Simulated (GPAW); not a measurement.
# Ballistic transport through an In chain with one Fe atom in line, cheap and dear

How well does an In chain with one Fe atom in line conduct at low bias, and how far do basis and functional move the answer?

Main program and level: GPAW 26.7.0; GPAW LCAO, PAW setups; Landauer transmission from Green's functions with principal layers (ASE), zero bias.

**1. The starting structure**

The cell holds 11 atoms: 10 In and 1 Fe. Cell: a = 9.000 Å, b = 9.000 Å, c = 31.751 Å, α = 90.0°, β = 90.0°, γ = 90.0°. Regions: left lead, 5 atoms (5 In); channel, 1 atom (1 Fe); right lead, 5 atoms (5 In). Vacuum lies along a and b. The structure is stacked along c, and the current runs across the ab planes.

**2. Double-zeta polarised basis**

The script solves lead and junction separately, takes H and S in the orbital basis, and joins semi-infinite leads through their self-energies; the dzp basis is the working standard.

Input file run.py:

```python
import json
import numpy as np
from ase import Atoms
from ase.transport.calculators import TransportCalculator
from gpaw import GPAW, FermiDirac
from gpaw.lcao.tools import get_lcao_hamiltonian
from scipy.linalg import eigh

# The junction with lead layers at both ends, along the third cell vector
device = Atoms(
    ['In', 'In', 'In', 'In', 'In', 'Fe', 'In', 'In', 'In', 'In', 'In'],
    positions=[
        [4.50000, 4.50000, 1.47500],
        [4.50000, 4.50000, 4.42500],
        [4.50000, 4.50000, 7.37500],
        [4.50000, 4.50000, 10.32500],
        [4.50000, 4.50000, 13.27500],
        [4.50000, 4.50000, 15.87550],
        [4.50000, 4.50000, 18.47600],
        [4.50000, 4.50000, 21.42600],
        [4.50000, 4.50000, 24.37600],
        [4.50000, 4.50000, 27.32600],
        [4.50000, 4.50000, 30.27600]],
    cell=[[9.0, 0.0, 0.0], [0.0, 9.0, 0.0], [0.0, 0.0, 31.751]],
    pbc=True,
    magmoms=[0.0, 0.0, 0.0, 0.0, 0.0, 3.0, 0.0, 0.0, 0.0, 0.0, 0.0])

# One principal layer of the lead: the first 3 atoms of the device
lead = Atoms(
    ['In', 'In', 'In'],
    positions=[
        [4.50000, 4.50000, 1.47500],
        [4.50000, 4.50000, 4.42500],
        [4.50000, 4.50000, 7.37500]],
    cell=[[9.0, 0.0, 0.0], [0.0, 9.0, 0.0], [0.0, 0.0, 8.85]],
    pbc=True,
    magmoms=[0.0, 0.0, 0.0])

settings = dict(mode='lcao', basis='dzp', xc='PBE', h=0.18,
                occupations=FermiDirac(0.1), maxiter=250,
                mixer=dict(beta=0.05, nmaxold=8, weight=100.0),
                convergence=dict(density=0.0001))
energies = np.arange(-3, 3 + 1e-9, 0.075)
eta = 0.0001
n1, n2 = 1, 1
# k and -k transmit alike, so half of the mesh across the current serves
mesh = [(i, j) for i in range(n1) for j in range(n2) if (i, j) <= (-i % n1, -j % n2)]
weights = np.array([1 if (i, j) == (-i % n1, -j % n2) else 2 for i, j in mesh]) / (n1 * n2)

# [... helper functions left out ...]
fermi_lead = ground_state(lead, (1, 1, 13), 'lead.txt')
fermi_device = ground_state(device, (1, 1, 3), 'device.txt')
# [... loop over the mesh left out, but for ...]
        # Shift the lead onto the potential of the device's first layer
        shift = ((H[:, 0, 0] - H0[:, 0, 0]) / S0[0, 0]).real.mean()
# [...]
kT = 8.617333e-5 * 300
bias = [0.1, 0.2, 0.5, 1.0, 1.5, 2.0]
# [... integrals and printing left out ...]
```

Run with:

```
OMP_NUM_THREADS=1 OPENBLAS_NUM_THREADS=1 python run.py
```

What it wrote:

```text
basis functions: device 245, principal layer 69
Fermi level: lead -2.2014 eV, device -2.1322 eV; lead shifted by -0.0032 eV
largest coupling past the next layer 1.88e-06 eV, largest misfit of the first layer 0.181 eV
  E-E_F (eV)   T up        T down      channels up  channels down
    -3.000    8.6360e-01  2.4443e-01    1.0000    1.0000
    -2.925    9.1436e-01  2.4178e-01    1.0000    1.0000
    -2.850    9.9128e-01  2.3975e-01    1.0000    1.0000
    -2.775    6.1842e-01  2.3792e-01    1.0000    1.0000
    -2.700    1.4391e-02  2.3577e-01    1.0000    1.0000
    -2.625    1.7484e-01  2.3266e-01    1.0000    1.0000
    -2.550    2.4971e-01  2.2787e-01    1.0000    1.0000
    -2.475    2.7186e-01  2.2054e-01    1.0000    1.0000
    -2.400    2.6858e-01  2.0967e-01    1.0000    1.0000
    -2.325    2.5059e-01  1.9410e-01    1.0000    1.0000
    -2.250    2.2187e-01  1.7243e-01    1.0000    1.0000
    -2.175    1.8295e-01  1.4288e-01    1.0000    1.0000
    -2.100    1.3184e-01  1.0306e-01    1.0000    1.0000
    -2.025    6.3781e-02  4.9532e-02    1.0000    1.0000
    -1.950    7.4037e-08  5.9572e-08    0.0000    0.0000
    -1.875    1.0757e-08  9.0454e-09    0.0000    0.0000
[...]
2.475    1.3923e+00  1.3332e+00    3.0000    3.0000
     2.550    1.4109e+00  1.1782e+00    3.0000    3.0000
     2.625    1.4508e+00  1.0507e+00    3.0000    3.0000
     2.700    1.5123e+00  9.5568e-01    3.0000    3.0000
     2.775    1.5922e+00  8.8908e-01    3.0000    3.0000
     2.850    1.6780e+00  8.4399e-01    3.0000    3.0000
     2.925    1.7396e+00  8.1421e-01    3.0000    3.0000
     3.000    1.7273e+00  7.9519e-01    3.0000    3.0000
conductance at 300 K: 1.4029 G0 a cell; thermopower 6.187 uV/K
current from the zero-bias T(E) at 0.1 V: 10.978 uA
current from the zero-bias T(E) at 0.2 V: 22.224 uA
current from the zero-bias T(E) at 0.5 V: 57.089 uA
current from the zero-bias T(E) at 1.0 V: 119.75 uA
current from the zero-bias T(E) at 1.5 V: 178.87 uA
current from the zero-bias T(E) at 2.0 V: 239.84 uA
```

The job ended after 6.2 min (1 thread of Arm Neoverse V2, shared host; peak memory 1.9 GiB).

Numbers from this step:

| Quantity | Value |
| --- | --- |
| conductance | 1.403 G₀ |
| largest coupling past the next principal layer | 1.88e-6 eV |
| largest misfit of the first principal layer | 0.1809 eV |
| shift that aligns the lead | -0.003152 eV |
| basis functions of the junction | 245 |
| basis functions of a principal layer | 69 |
| transmission at the Fermi level, spin up | 0.9513 |
| lead channels, spin up | 3 |
| transmission at the Fermi level, spin down | 1.659 |
| lead channels, spin down | 3 |

Each spin. The transmission, zone mean by energy, zero at the Fermi level:

```
energy (eV)  T, spin up  T, spin down
      -3.00       0.864         0.244
      -2.85       0.991         0.240
      -2.77       0.618         0.238
      -2.55       0.250         0.228
      -2.48       0.272         0.221
      -2.40       0.269         0.210
      -2.17       0.183         0.143
      -1.95      7.4e-8        6.0e-8
      -1.73      8.1e-9        6.1e-9
      -1.57      5.6e-8        2.3e-8
      -1.35      3.0e-7        9.5e-7
      -1.12       0.936         0.999
      -0.90       0.997         0.883
      -0.75       0.982         0.820
      -0.53       0.957         0.763
      -0.30       0.940         0.732
      -0.07       0.937          2.64
       0.00       0.951          1.66
       0.07        1.04          1.61
       0.30        2.41          2.76
       0.53        1.98          2.40
       0.75        2.25          2.11
       0.82        2.30          2.11
       0.90        2.28          2.18
       1.12        2.00          2.41
       1.35        1.88          2.31
       1.57        2.00          1.93
       1.73        2.05          1.77
       1.95        1.85          1.75
       2.17        1.54          1.79
       2.40        1.39          1.50
       2.55        1.41          1.18
       2.77        1.59         0.889
       3.00        1.73         0.795
```

Crossings of the lead's bands, unfolded to its shortest repeat. Table of open channels, zone mean by energy, zero at the Fermi level:

```
energy (eV)  channels, spin up  channels, spin down
    -3.0000                  1                    1
    -2.7750                  1                    1
    -2.4750                  1                    1
    -2.2500                  1                    1
    -2.0250                  1                    1
    -1.7250                  0                    0
    -1.5000                  0                    0
    -1.2750                  0                    0
    -0.9750                  1                    1
    -0.7500                  1                    1
    -0.5250                  1                    1
    -0.2250                  1                    1
     0.0000                  3                    3
     0.2250                  3                    3
     0.5250                  3                    3
     0.7500                  3                    3
     0.9750                  3                    3
     1.2750                  3                    3
     1.5000                  3                    3
     1.7250                  3                    3
     2.0250                  3                    3
     2.2500                  3                    3
     2.4750                  3                    3
     2.7750                  3                    3
     3.0000                  3                    3
```

Not self-consistent under bias; the bias window is split evenly. Current through one cell, from the zero-bias transmission against bias:

```
bias (V)  current through one cell, from the zero-bias transmission (μA)
   0.100                                                            11.0
   0.200                                                            22.2
   0.500                                                            57.1
   1.000                                                             120
   1.500                                                             179
   2.000                                                             240
```

Table of transmission of the three most open eigenchannels by energy, zero at the Fermi level:

```
energy (eV)  channel 1 up  channel 2 up  channel 3 up  channel 1 down  channel 2 down  channel 3 down
      -3.00         0.864             0             0           0.244               0               0
      -2.77         0.618             0             0           0.238               0               0
      -2.55         0.250             0             0           0.228               0               0
      -2.25         0.222             0             0           0.172               0               0
      -2.02        0.0638             0             0          0.0495               0               0
      -1.80        7.0e-9             0             0          5.8e-9               0               0
      -1.57        5.6e-8             0             0          2.3e-8               0               0
      -1.35        3.0e-7             0             0          9.5e-7               0               0
      -1.05         0.987             0             0           0.967               0               0
      -0.82         0.990             0             0           0.848               0               0
      -0.60         0.965             0             0           0.778               0               0
      -0.38         0.945             0             0           0.740         1.3e-12         1.3e-12
      -0.15         0.932       0.00270       0.00270           0.721           0.161           0.161
       0.00         0.927        0.0122        0.0122           0.718           0.471           0.471
       0.15         0.923         0.304         0.304           0.730           0.617           0.617
       0.38         0.918         0.638         0.638           0.996           0.996           0.957
       0.60         0.910         0.567         0.567           0.871           0.871           0.561
       0.82         0.898         0.701         0.701           0.749           0.749           0.615
       1.05         0.882         0.608         0.608           0.857           0.857           0.639
       1.35         0.859         0.512         0.512           0.820           0.820           0.666
       1.57         0.846         0.578         0.578           0.684           0.623           0.623
       1.80         0.842         0.589         0.589           0.698           0.518           0.518
       2.02         0.848         0.446         0.446           0.707           0.535           0.535
       2.25         0.865         0.301         0.301           0.710           0.514           0.514
       2.55         0.895         0.258         0.258           0.710           0.234           0.234
       2.77         0.918         0.337         0.337           0.709          0.0900          0.0900
       3.00         0.934         0.396         0.396           0.711          0.0419          0.0419
```

Site moment by atom:

```
atom  site moment (μB)
 In1              0.06
 In2              0.03
 In3             -0.03
 In4             -0.07
 In5             -0.09
 Fe6              2.94
 In7             -0.09
 In8             -0.07
 In9             -0.03
In10              0.03
In11              0.06
```

Couplings past the next layer reach 1.9e-6 eV, small enough to drop; the matrix elements of the cell's first layer differ from the bulk lead's by up to 0.18 eV. That layer keeps its own values in the calculation, and only beyond it is the lead taken as perfect. The Fermi levels of lead and junction count from different zeros of potential, one for each periodic cell; with both set to zero, the small remaining shift is what aligns them. By hand: G = 1.403 × 77.48 μS = 109 μS, a resistance of 9.20 kΩ; at 0.1 V a linear junction would pass 10.9 μA, and the integral over the bias window gives 11.0 μA.

(Part 1 of 3 ends here.)

[Logs are printed without paths, hosts, clocks, repeated set-up lines and the standing remarks that a program may print on its own settings, such as how far it seeks lower states.]

[Hosts, paths, dates, database ids (printed as entryN), source tags and the programs' standing remarks are cut or masked in the printed files.]
